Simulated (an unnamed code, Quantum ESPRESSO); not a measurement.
# Band offsets of the AlN/SiC(110) superlattice, 5 + 5 layers, a = 4.302 Å, part 4 of 7

Aim: valence and conduction offsets of the AlN/SiC(110) superlattice, 5 + 5 layers, a = 4.302 Å from the line-up of mean potentials.

Quantum ESPRESSO 7.5; plane-wave DFT, LDA, GBRV ultrasoft pseudopotentials; cross-check by the unnamed code with PAW datasets.

So far. Step 3 (Self-consistent run of bulk AlN): The run needed 8 iterations to bring the estimated error under 1e-07 Ry. Step 6 (Planar and running averages of bulk AlN): In a crystal the running mean should be flat; that of average.x keeps a ripple of 0.24 eV. The line-up therefore uses an exact Fourier window on the same potential.

### Step 8. Bands along a path of bulk SiC

Input file b.bands.in:

```
&control
  prefix = 'b.bands'
  outdir = './out'
  pseudo_dir = './pseudo'
  calculation = 'bands'
/
&system
  ibrav = 0
  nat = 4
  ntyp = 2
  ecutwfc = 40
  ecutrho = 200
  occupations = 'smearing'
  smearing = 'fd'
  degauss = 0.002
  nbnd = 16
/
&electrons
  conv_thr = 1e-07
  mixing_beta = 0.5
  electron_maxstep = 120
/
ATOMIC_SPECIES
  Si  28.0850  si_lda_v1.uspp.F.UPF
  C   12.0110  c_lda_v1.2.uspp.F.UPF
CELL_PARAMETERS angstrom
  4.30200000000000 0.00000000000000 0.00000000000000
  0.00000000000000 3.04197337266453 0.00000000000000
  0.00000000000000 0.00000000000000 3.04197337266453
ATOMIC_POSITIONS crystal
  Si  0.000000000000 0.000000000000 0.000000000000
  C   0.250000000000 0.500000000000 0.000000000000
  Si  0.500000000000 0.500000000000 0.500000000000
  C   0.750000000000 0.000000000000 0.500000000000
K_POINTS crystal_b
6
  0.0000000000 0.0000000000 0.0000000000 20
  1.0000000000 0.0000000000 0.0000000000 1
  0.0000000000 0.0000000000 0.0000000000 20
  0.5000000000 0.0000000000 0.5000000000 1
  0.0000000000 0.0000000000 0.0000000000 20
  0.0000000000 0.5000000000 0.5000000000 1
```

The run is started by

```console
cp -r out/b.save out/b.bands.save
cp out/b.xml out/b.bands.xml
OMP_NUM_THREADS=1 mpirun -n 2 pw.x -nk 2 -in b.bands.in > b.bands.out
```

Log:

```text
[banner, memory and clock lines left out]
Program PWSCF v.7.5 starts

          URL

     Atomic positions and unit cell read from directory:
     ./out/b.bands.save/

     Found identity + ( -0.5000 -0.5000 -0.5000) symmetry
     This is a supercell, fractional translations are disabled
     Message from routine setup:
     using ibrav=0 with symmetry is DISCOURAGED, use correct ibrav instead

     G-vector sticks info

     bravais-lattice index     =            0
     lattice parameter (alat)  =       8.1296  a.u.
     unit-cell volume          =     268.6444 (a.u.)^3
     number of atoms/cell      =            4
     number of atomic types    =            2
     number of electrons       =        16.00
     number of Kohn-Sham states=           16
     kinetic-energy cutoff     =      40.0000  Ry
     charge density cutoff     =     200.0000  Ry
     Exchange-correlation= SLA  PZ   NOGX NOGC
                           (   1   1   0   0   0   0   0)

     celldm(1)=   8.129602  celldm(2)=   0.000000  celldm(3)=   0.000000
     celldm(4)=   0.000000  celldm(5)=   0.000000  celldm(6)=   0.000000

     crystal axes: (cart. coord. in units of alat)
               a(1) = (   1.000000   0.000000   0.000000 )
               a(2) = (   0.000000   0.707107   0.000000 )
               a(3) = (   0.000000   0.000000   0.707107 )

     reciprocal axes: (cart. coord. in units 2 pi/alat)
               b(1) = (  1.000000  0.000000  0.000000 )
               b(2) = (  0.000000  1.414214  0.000000 )
               b(3) = (  0.000000  0.000000  1.414214 )

     PseudoPot. # 1 for Si read from file:
     ./pseudo/si_lda_v1.uspp.F.UPF
     Pseudo is Ultrasoft + core correction, Zval =  4.0
     Generated by new atomic code, or converted to UPF format
     Using radial grid of  899 points,  6 beta functions with:
                l(1) =   0
                l(2) =   0
                l(3) =   1
                l(4) =   1
                l(5) =   2
                l(6) =   2
     Q(r) pseudized with  8 coefficients,  rinner =    0.900   0.900   0.900
                                                       0.900   0.900

     PseudoPot. # 2 for C  read from file:
     ./pseudo/c_lda_v1.2.uspp.F.UPF
     Pseudo is Ultrasoft + core correction, Zval =  4.0
     Generated by new atomic code, or converted to UPF format
     Using radial grid of  721 points,  4 beta functions with:
                l(1) =   0
                l(2) =   0
                l(3) =   1
                l(4) =   1
     Q(r) pseudized with  8 coefficients,  rinner =    1.100   1.100   1.100

     atomic species   valence    mass     pseudopotential
     Si                4.00    28.08500     Si( 1.00)
     C                 4.00    12.01100     C ( 1.00)

      8 Sym. Ops. (no inversion) found

   Cartesian axes

     site n.     atom                  positions (alat units)
         1        Si     tau(   1) = (   0.0000000   0.0000000   0.0000000  )
         2        C      tau(   2) = (   0.2500000   0.3535534   0.0000000  )
         3        Si     tau(   3) = (   0.5000000   0.3535534   0.3535534  )
         4        C      tau(   4) = (   0.7500000   0.0000000   0.3535534  )

     number of k points=    63  Fermi-Dirac smearing, width (Ry)=  0.0020
                       cart. coord. in units 2pi/alat
        k(    1) = (   0.0000000   0.0000000   0.0000000), wk =   0.0317460
        k(    2) = (   0.0500000   0.0000000   0.0000000), wk =   0.0317460
        k(    3) = (   0.1000000   0.0000000   0.0000000), wk =   0.0317460
        k(    4) = (   0.1500000   0.0000000   0.0000000), wk =   0.0317460
        k(    5) = (   0.2000000   0.0000000   0.0000000), wk =   0.0317460
        k(    6) = (   0.2500000   0.0000000   0.0000000), wk =   0.0317460
        k(    7) = (   0.3000000   0.0000000   0.0000000), wk =   0.0317460
        k(    8) = (   0.3500000   0.0000000   0.0000000), wk =   0.0317460
        k(    9) = (   0.4000000   0.0000000   0.0000000), wk =   0.0317460
        k(   10) = (   0.4500000   0.0000000   0.0000000), wk =   0.0317460
        k(   11) = (   0.5000000   0.0000000   0.0000000), wk =   0.0317460
        k(   12) = (   0.5500000   0.0000000   0.0000000), wk =   0.0317460
        k(   13) = (   0.6000000   0.0000000   0.0000000), wk =   0.0317460
        k(   14) = (   0.6500000   0.0000000   0.0000000), wk =   0.0317460
        k(   15) = (   0.7000000   0.0000000   0.0000000), wk =   0.0317460
        k(   16) = (   0.7500000   0.0000000   0.0000000), wk =   0.0317460
        k(   17) = (   0.8000000   0.0000000   0.0000000), wk =   0.0317460
        k(   18) = (   0.8500000   0.0000000   0.0000000), wk =   0.0317460
        k(   19) = (   0.9000000   0.0000000   0.0000000), wk =   0.0317460
        k(   20) = (   0.9500000   0.0000000   0.0000000), wk =   0.0317460
        k(   21) = (   1.0000000   0.0000000   0.0000000), wk =   0.0317460
        k(   22) = (   0.0000000   0.0000000   0.0000000), wk =   0.0317460
        k(   23) = (   0.0250000   0.0000000   0.0353553), wk =   0.0317460
        k(   24) = (   0.0500000   0.0000000   0.0707107), wk =   0.0317460
        k(   25) = (   0.0750000   0.0000000   0.1060660), wk =   0.0317460
        k(   26) = (   0.1000000   0.0000000   0.1414214), wk =   0.0317460
        k(   27) = (   0.1250000   0.0000000   0.1767767), wk =   0.0317460
        k(   28) = (   0.1500000   0.0000000   0.2121320), wk =   0.0317460
        k(   29) = (   0.1750000   0.0000000   0.2474874), wk =   0.0317460
        k(   30) = (   0.2000000   0.0000000   0.2828427), wk =   0.0317460
        k(   31) = (   0.2250000   0.0000000   0.3181981), wk =   0.0317460
        k(   32) = (   0.2500000   0.0000000   0.3535534), wk =   0.0317460
        k(   33) = (   0.2750000   0.0000000   0.3889087), wk =   0.0317460
        k(   34) = (   0.3000000   0.0000000   0.4242641), wk =   0.0317460
        k(   35) = (   0.3250000   0.0000000   0.4596194), wk =   0.0317460
        k(   36) = (   0.3500000   0.0000000   0.4949747), wk =   0.0317460
        k(   37) = (   0.3750000   0.0000000   0.5303301), wk =   0.0317460
        k(   38) = (   0.4000000   0.0000000   0.5656854), wk =   0.0317460
        k(   39) = (   0.4250000   0.0000000   0.6010408), wk =   0.0317460
        k(   40) = (   0.4500000   0.0000000   0.6363961), wk =   0.0317460
        k(   41) = (   0.4750000   0.0000000   0.6717514), wk =   0.0317460
        k(   42) = (   0.5000000   0.0000000   0.7071068), wk =   0.0317460
        k(   43) = (   0.0000000   0.0000000   0.0000000), wk =   0.0317460
        k(   44) = (   0.0000000   0.0353553   0.0353553), wk =   0.0317460
        k(   45) = (   0.0000000   0.0707107   0.0707107), wk =   0.0317460
[...]
-5.7122  -0.9951   2.3148   5.7587   6.5938   8.7062   9.5746   9.5746
    11.6555  14.7661  16.5875  17.4230  17.4230  17.5436  23.2756  23.3066

          k = 0.1250 0.0000 0.1768 (  1146 PWs)   bands (ev):

    -5.5991  -1.1426   2.5298   5.5086   6.6795   8.2280   9.5064   9.5064
    11.9277  15.1677  16.5237  17.5323  17.5323  17.8243  22.8952  22.9004

          k = 0.1500 0.0000 0.2121 (  1144 PWs)   bands (ev):

    -5.4615  -1.2892   2.7147   5.3053   6.7826   7.7012   9.4298   9.4299
    12.2098  15.6413  16.4308  17.6372  17.6372  18.1392  22.4336  22.4521

          k = 0.1750 0.0000 0.2475 (  1146 PWs)   bands (ev):

    -5.2996  -1.4292   2.8260   5.1977   6.9021   7.1410   9.3479   9.3480
    12.4991  16.1702  16.3237  17.7226  17.7226  18.4617  21.9322  21.9617

          k = 0.2000 0.0000 0.2828 (  1145 PWs)   bands (ev):

    -5.1142  -1.5588   2.8270   5.2258   6.5596   7.0368   9.2634   9.2634
    12.7966  16.2115  16.7320  17.7752  17.7752  18.7729  21.4207  21.4403

          k = 0.2250 0.0000 0.3182 (  1147 PWs)   bands (ev):

    -4.9057  -1.6759   2.7174   5.3919   5.9666   7.1850   9.1786   9.1787
    13.1047  16.0997  17.2936  17.7865  17.7865  19.0577  20.9032  20.9285

          k = 0.2500 0.0000 0.3536 (  1146 PWs)   bands (ev):

    -4.6752  -1.7791   2.5308   5.3696   5.6627   7.3445   9.0959   9.0960
    13.4255  15.9924  17.7556  17.7556  17.7956  19.3050  20.3637  20.5062

          k = 0.2750 0.0000 0.3889 (  1146 PWs)   bands (ev):

    -4.4237  -1.8679   2.3049   4.7753   5.9998   7.5128   9.0170   9.0170
    13.7599  15.8920  17.6888  17.6889  18.1201  19.5064  19.8335  20.2556

          k = 0.3000 0.0000 0.4243 (  1141 PWs)   bands (ev):

    -4.1530  -1.9424   2.0668   4.1895   6.3745   7.6865   8.9433   8.9434
    14.1071  15.8003  17.5968  17.5969  18.1280  19.3229  19.6584  20.2871

          k = 0.3250 0.0000 0.4596 (  1151 PWs)   bands (ev):

    -3.8654  -2.0029   1.8330   3.6176   6.7666   7.8616   8.8762   8.8762
    14.4636  15.7185  17.4911  17.4911  17.8678  18.8413  19.7624  20.5047

          k = 0.3500 0.0000 0.4950 (  1156 PWs)   bands (ev):

    -3.5645  -2.0505   1.6146   3.0660   7.1603   8.0335   8.8164   8.8164
    14.8214  15.6472  17.3821  17.3821  17.5015  18.3976  19.8254  20.6900

          k = 0.3750 0.0000 0.5303 (  1160 PWs)   bands (ev):

    -3.2555  -2.0865   1.4189   2.5418   7.5408   8.1963   8.7648   8.7649
    15.1624  15.5869  17.1349  17.2782  17.2782  18.0005  19.8565  20.7207

          k = 0.4000 0.0000 0.5657 (  1162 PWs)   bands (ev):

    -2.9470  -2.1124   1.2514   2.0553   7.8927   8.3437   8.7220   8.7220
    15.4448  15.5376  16.8459  17.1858  17.1858  17.6589  19.8658  20.5944

          k = 0.4250 0.0000 0.6010 (  1158 PWs)   bands (ev):

    -2.6532  -2.1300   1.1164   1.6220   8.1981   8.4686   8.6884   8.6884
    15.4995  15.5882  16.7282  17.1098  17.1098  17.3813  19.8632  20.3705

          k = 0.4500 0.0000 0.6364 (  1151 PWs)   bands (ev):

    -2.3977  -2.1410   1.0174   1.2662   8.4375   8.5641   8.6642   8.6642
    15.4723  15.5639  16.8067  17.0533  17.0533  17.1759  19.8560  20.1220

          k = 0.4750 0.0000 0.6718 (  1153 PWs)   bands (ev):

    -2.2160  -2.1469   0.9569   1.0240   8.5915   8.6242   8.6496   8.6496
    15.4561  15.4858  16.9446  17.0186  17.0186  17.0496  19.8494  19.9238

          k = 0.5000 0.0000 0.7071 (  1160 PWs)   bands (ev):

    -2.1488  -2.1487   0.9366   0.9366   8.6447   8.6447   8.6447   8.6447
    15.4506  15.4506  17.0069  17.0069  17.0069  17.0069  19.8468  19.8468

          k = 0.0000 0.0000 0.0000 (  1125 PWs)   bands (ev):

    -5.9142  -0.6259   1.7658   6.4388   6.4388   9.7107   9.7107   9.7107
    10.9948  14.0381  16.4513  17.1753  17.1753  17.1753  23.9805  23.9805

          k = 0.0000 0.0354 0.0354 (  1137 PWs)   bands (ev):

    -5.8973  -0.6201   1.7798   6.3839   6.3910   9.6602   9.6765   9.6766
    11.0841  14.1182  16.4929  17.1331  17.2242  17.2243  23.8772  23.9853

          k = 0.0000 0.0707 0.0707 (  1137 PWs)   bands (ev):

    -5.8467  -0.6029   1.8215   6.2332   6.2544   9.5137   9.5777   9.5778
    11.3378  14.3516  16.5920  17.0281  17.3675  17.3676  23.4752  23.5800

          k = 0.0000 0.1061 0.1061 (  1147 PWs)   bands (ev):

    -5.7625  -0.5758   1.8897   6.0186   6.0464   9.2840   9.4229   9.4230
    11.7224  14.7213  16.5947  17.0016  17.5958  17.5958  22.7064  23.1220

          k = 0.0000 0.1414 0.1414 (  1142 PWs)   bands (ev):

    -5.6448  -0.5408   1.9825   5.7747   5.7898   8.9868   9.2241   9.2242
    12.2012  15.2052  16.3635  17.1662  17.8960  17.8961  21.9496  22.5464

          k = 0.0000 0.1768 0.1768 (  1140 PWs)   bands (ev):

    -5.4940  -0.5007   2.0965   5.5075   5.5294   8.6369   8.9940   8.9941
    12.7411  15.7819  16.0286  17.3446  18.2543  18.2544  21.2988  21.8981

          k = 0.0000 0.2121 0.2121 (  1148 PWs)   bands (ev):

    -5.3104  -0.4592   2.2260   5.2213   5.3035   8.2466   8.7442   8.7443
    13.3113  15.6401  16.4325  17.4114  18.6573  18.6574  20.8538  21.2208

          k = 0.0000 0.2475 0.2475 (  1152 PWs)   bands (ev):

    -5.0945  -0.4205   2.3618   4.9528   5.1126   7.8247   8.4850   8.4851
    13.8766  15.2141  17.1411  17.2813  19.0934  19.0934  20.5610  20.6984

          k = 0.0000 0.2828 0.2828 (  1154 PWs)   bands (ev):

    -4.8469  -0.3888   2.4884   4.7259   4.9679   7.3773   8.2246   8.2246
    14.3866  14.7601  16.9655  17.8945  19.5525  19.5525  19.9776  20.8216

          k = 0.0000 0.3182 0.3182 (  1146 PWs)   bands (ev):

    -4.5684  -0.3680   2.5828   4.5694   4.8778   6.9079   7.9695   7.9695
    14.2872  14.7632  16.5537  18.6806  19.5548  20.0264  20.0264  20.3035

          k = 0.0000 0.3536 0.3536 (  1136 PWs)   bands (ev):

    -4.2598  -0.3607   2.6186   4.5126   4.8472   6.4191   7.7250   7.7250
    13.8063  14.9066  16.1250  19.3957  19.4650  19.5110  20.5081  20.5081

          k = 0.0000 0.3889 0.3889 (  1138 PWs)   bands (ev):

    -3.9226  -0.3680   2.5828   4.5694   4.8778   5.9127   7.4952   7.4952
    13.3309  14.7632  15.7208  18.6806  19.5548  20.3035  20.9914  20.9914

          k = 0.0000 0.4243 0.4243 (  1158 PWs)   bands (ev):

    -3.5583  -0.3888   2.4884   4.7259   4.9679   5.3903   7.2831   7.2832
    12.8756  14.3866  15.3578  17.8945  19.9776  21.1114  21.4700  21.4700

          k = 0.0000 0.4596 0.4596 (  1156 PWs)   bands (ev):

    -3.1692  -0.4205   2.3618   4.8549   4.9528   5.1126   7.0915   7.0915
    12.4536  13.8766  15.0407  17.1411  20.5610  21.8941  21.9378  21.9378

          k = 0.0000 0.4950 0.4950 (  1156 PWs)   bands (ev):

    -2.7583  -0.4592   2.2260   4.3109   5.2213   5.3035   6.9221   6.9222
    12.0756  13.3113  14.7697  16.4325  21.2208  22.3870  22.3870  22.6275

          k = 0.0000 0.5303 0.5303 (  1144 PWs)   bands (ev):

    -2.3306  -0.5007   2.0965   3.7647   5.5074   5.5294   6.7766   6.7767
    11.7491  12.7411  14.5434  15.7819  21.8981  22.8081  22.8082  23.2834

          k = 0.0000 0.5657 0.5657 (  1146 PWs)   bands (ev):

    -1.8936  -0.5408   1.9825   3.2262   5.7747   5.7897   6.6562   6.6562
    11.4788  12.2012  14.3601  15.2053  22.5464  23.1888  23.1888  23.8330

          k = 0.0000 0.6010 0.6010 (  1158 PWs)   bands (ev):

    -1.4614  -0.5758   1.8897   2.7117   6.0186   6.0464   6.5615   6.5616
    11.2674  11.7224  14.2186  14.7213  23.1219  23.5137  23.5137  24.0212

          k = 0.0000 0.6364 0.6364 (  1164 PWs)   bands (ev):

    -1.0613  -0.6030   1.8215   2.2510   6.2332   6.2543   6.4935   6.4935
    11.1160  11.3378  14.1182  14.3517  23.5800  23.7650  23.7650  23.9993

          k = 0.0000 0.6718 0.6718 (  1176 PWs)   bands (ev):

    -0.7505  -0.6201   1.7798   1.9030   6.3839   6.3910   6.4525   6.4525
    11.0251  11.0841  14.0581  14.1182  23.8772  23.9253  23.9253  23.9853

          k = 0.0000 0.7071 0.7071 (  1176 PWs)   bands (ev):

    -0.6259  -0.6259   1.7658   1.7658   6.4388   6.4388   6.4388   6.4388
    10.9948  10.9948  14.0381  14.0381  23.9805  23.9805  23.9805  23.9805

     XML data file, pseudopotentials, collected wavefunctions

```

This step gave:

```
valence top, on the run's zero       : 9.711 eV
conduction bottom, on the run's zero : 10.99 eV
gap by band count                    : 1.284 eV
```

Band numbers count within the set of bands kept for display; the cell holds two formula units, so the X point along 001 folds onto the zone centre. The electronic bands at the labelled points (eV, zero at the Fermi level, which the smearing puts inside the gap; v1 is the highest filled band, c1 the lowest empty one):

```
  point     v4     v3     v2     v1    c1    c2    c3    c4
      L  -1.78  -1.78  -1.78  -1.78  5.03  5.03  6.59  6.59
halfway  -4.76  -3.08  -1.33  -1.33  3.00  5.57  7.33  7.33
      Γ  -3.98  -0.71  -0.71  -0.71  0.57  3.62  6.03  6.75
halfway  -5.57  -4.00  -2.70  -2.70  3.39  4.49  5.70  8.97
      X  -3.98  -3.98  -3.98  -3.98  0.57  0.57  3.62  3.62
```

### Step 9. Electrostatic potential of bulk SiC

Input file b.pot.in:

```
&inputpp
  prefix = 'b'
  outdir = './out'
  filplot = 'b.pot.dat'
  plot_num = 11
/
```

The run is started by

```console
OMP_NUM_THREADS=1 mpirun -n 2 pp.x -in b.pot.in > b.pot.out
```

### Step 10. Planar and running averages of bulk SiC

Input file b.avg.in:

```
1
b.pot.dat
1.0
40
3
5.7484965527
```

The run is started by

```console
OMP_NUM_THREADS=1 average.x < b.avg.in > b.avg.out
```

Read from the output:

| Item | Value |
| --- | --- |
| average.x's running mean over the crystal, on the run's own zero | 1.926 eV |
| mean potential by an exact Fourier window over the crystal, on the run's own zero | 1.926 eV |

In a crystal the running mean should be flat; that of average.x keeps a ripple of 0.24 eV. The line-up therefore uses an exact Fourier window on the same potential.

(Part 4 of 7 ends here.)

[Logs are printed without paths, hosts, clocks, repeated set-up lines and the standing remarks that a program may print on its own settings, such as how far it seeks lower states.]

[Hosts, paths, dates, database ids (printed as entryN), source tags and the programs' standing remarks are cut or masked in the printed files.]

[Maps of the electrostatic potential energy from the unnamed code leave out the sawtooth potential of an applied field or a dipole correction, so their vacuum need not be flat; planar profiles and work functions include it.]
